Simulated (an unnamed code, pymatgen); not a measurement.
# What does Li2ZnPbS4 look like in a diffractometer?

Space group I-42m (no. 121), a = 5.5626 Å, c = 11.5481 Å.

| site | atom | x | y | z |
| --- | --- | --- | --- | --- |
| 2a | Pb | 0 | 0 | 0 |
| 2b | Zn | 1/2 | 1/2 | 0 |
| 8i | S | 0.7359 | 0.2641 | 0.1272 |
| 4d | Li | 0 | 1/2 | 1/4 |

The structure is made up (other elements in a known structure type) and was relaxed with DFT (PBE) in that symmetry; it need not be stable.

Q: Which lines appear with Co Kα1 X-rays, λ = 1.78896 Å between 10° and 70°, and how strong are they (lines of intensity 1 or more; isotropic B of 1.11 Å² (Pb), 1.65 Å² (Zn), 1.89 Å² (S) and 1.83 Å² (Li))?

| 2θ (°) | d (Å) | I | hkl |
| --- | --- | --- | --- |
| 17.824 | 5.7741 | 69.1 | 002 |
| 20.563 | 5.0115 | 43.5 | 101 |
| 26.289 | 3.9333 | 58.1 | 110 |
| 31.943 | 3.2507 | 100.0 | 112 |
| 32.829 | 3.1654 | 18.7 | 103 |
| 36.098 | 2.8870 | 4.2 | 004 |
| 37.520 | 2.7813 | 7.9 | 200 |
| 41.829 | 2.5057 | 34.4 | 202 |
| 43.162 | 2.4319 | 18.0 | 211 |
| 45.204 | 2.3274 | 26.5 | 114 |
| 49.586 | 2.1331 | 5.9 | 105 |
| 50.696 | 2.0893 | 9.1 | 213 |
| 53.048 | 2.0030 | 37.4 | 204 |
| 54.107 | 1.9667 | 17.4 | 220 |
| 55.387 | 1.9247 | 3.8 | 006 |
| 57.433 | 1.8616 | 12.3 | 222 |
| 58.496 | 1.8307 | 4.4 | 301 |
| 61.129 | 1.7590 | 10.1 | 310 |
| 62.315 | 1.7288 | 12.9 | 116 |
| 63.804 | 1.6926 | 4.7 | 215 |
| 64.224 | 1.6827 | 23.2 | 312 |
| 64.750 | 1.6705 | 1.7 | 303 |
| 66.778 | 1.6254 | 3.4 | 224 |
| 68.828 | 1.5827 | 6.5 | 206 |
| 68.880 | 1.5816 | 1.8 | 107 |

The strongest lines are 112 at 31.94°, 002 at 17.82° and 110 at 26.29°. These are simulated lines (pymatgen; kinematic powder X-ray diffraction, neutral independent atoms without anomalous dispersion, Lorentz-polarisation factor of an unpolarised beam without monochromator).

Intensity goes as |F|² × multiplicity × Lorentz-polarisation factor, with F = Σ f exp(−B s²) × Σ exp 2πi(hx + ky + lz) over the elements, s = sin θ/λ (f in electrons):

| hkl | s (Å⁻¹) | Pb: f·T × phase sum | Zn: f·T × phase sum | S: f·T × phase sum | Li: f·T × phase sum | abs F | m | LP | I |
| --- | --- | --- | --- | --- | --- | --- | --- | --- | --- |
| 112 | 0.154 | 71.44 × (2.00) | 24.99 × (2.00) | 11.92 × (0.00+7.93i) | 1.81 × (4.00) | 221.3 | 8 | 23.6 | 100.0 |
| 105 | 0.234 | 62.82 × (2.00) | 21.05 × (-2.00) | 9.26 × (0.46) | 1.49 × (0.00) | 87.8 | 8 | 8.9 | 5.9 |
| 211 | 0.206 | 65.94 × (2.00) | 22.47 × (-2.00) | 10.13 × (0.49-1.01i) | 1.59 × (0.00) | 92.4 | 16 | 12.2 | 18.0 |

For 112, |F| is 75 % of what all atoms in phase would give; for 105 it is 35 %.

Q: Which lines appear with neutrons of λ = 1.225 Å between 10° and 45°, and how strong are they (all lines; isotropic B of 0.77 Å² (Pb), 1.48 Å² (Zn), 1.82 Å² (S) and 2.56 Å² (Li))?

```
2θ (°)   d (Å)      I  hkl
12.179  5.7741  100.0  002
14.040  5.0115    8.3  101
17.917  3.9333   95.3  110
21.721  3.2507   91.6  112
22.314  3.1654    7.2  103
24.497  2.8870    0.0  004
25.444  2.7813    0.0  200
28.297  2.5057   75.7  202
29.176  2.4319    9.1  211
30.517  2.3274   62.0  114
33.374  2.1331    3.2  105
34.094  2.0893    3.6  213
35.611  2.0030   65.0  204
36.292  1.9667   30.8  220
37.112  1.9247   11.3  006
38.418  1.8616   37.0  222
39.092  1.8307    4.0  301
40.755  1.7590   32.7  310
41.500  1.7288   23.7  116
42.430  1.6926    2.6  215
42.692  1.6827   43.4  312
43.019  1.6705    0.4  303
44.276  1.6254    0.2  224
```

The strongest lines are 002 at 12.18°, 110 at 17.92° and 112 at 21.72°. These are simulated lines (pymatgen; kinematic powder neutron diffraction, constant wavelength, bound coherent scattering lengths of natural elements, Lorentz factor 1/(sin² θ cos θ), nuclear scattering alone).

Intensity goes as |F|² × multiplicity × Lorentz factor, with F = Σ b exp(−B s²) × Σ exp 2πi(hx + ky + lz) over the elements, s = sin θ/λ (b in fm):

| hkl | s (Å⁻¹) | Pb: b·T × phase sum | Zn: b·T × phase sum | S: b·T × phase sum | Li: b·T × phase sum | abs F | m | L | I |
| --- | --- | --- | --- | --- | --- | --- | --- | --- | --- |
| 002 | 0.087 | 9.35 × (2.00) | 5.62 × (2.00) | 2.81 × (-0.22) | -1.86 × (-4.00) | 36.8 | 2 | 89.4 | 100.0 |
| 213 | 0.239 | 9.00 × (2.00) | 5.22 × (-2.00) | 2.57 × (-0.51-0.95i) | -1.64 × (0.00) | 6.7 | 16 | 12.2 | 3.6 |
| 112 | 0.154 | 9.24 × (2.00) | 5.48 × (2.00) | 2.73 × (0.00+7.93i) | -1.79 × (4.00) | 31.1 | 8 | 28.7 | 91.6 |

For 002, |F| is 61 % of what all atoms in phase would give; for 213 it is 12 %.

Scattering powers: Pb Z = 82, b = 9.405 fm, Zn Z = 30, b = 5.68 fm, S Z = 16, b = 2.847 fm and Li Z = 3, b = -1.9 fm. Li scatters neutrons with a negative length.

Run times and hardware (Li2ZnPbS4), all on 4 threads of Intel Xeon Platinum 8488C (Sapphire Rapids), shared host:

| program | run | level | atoms | k-mesh | cutoff | wall time |
| --- | --- | --- | --- | --- | --- | --- |
| pymatgen | X-ray powder pattern | – | – | – | – | 1.7 s |
| pymatgen | neutron powder pattern | – | – | – | – | 1.6 s |
| unnamed code | cell relaxation | PBE | 8 | 6×6×6 | 420 eV | 62 s |

[Logs are printed without paths, hosts, clocks, repeated set-up lines and the standing remarks that a program may print on its own settings, such as how far it seeks lower states.]

[A formula made up here can match a known compound.]
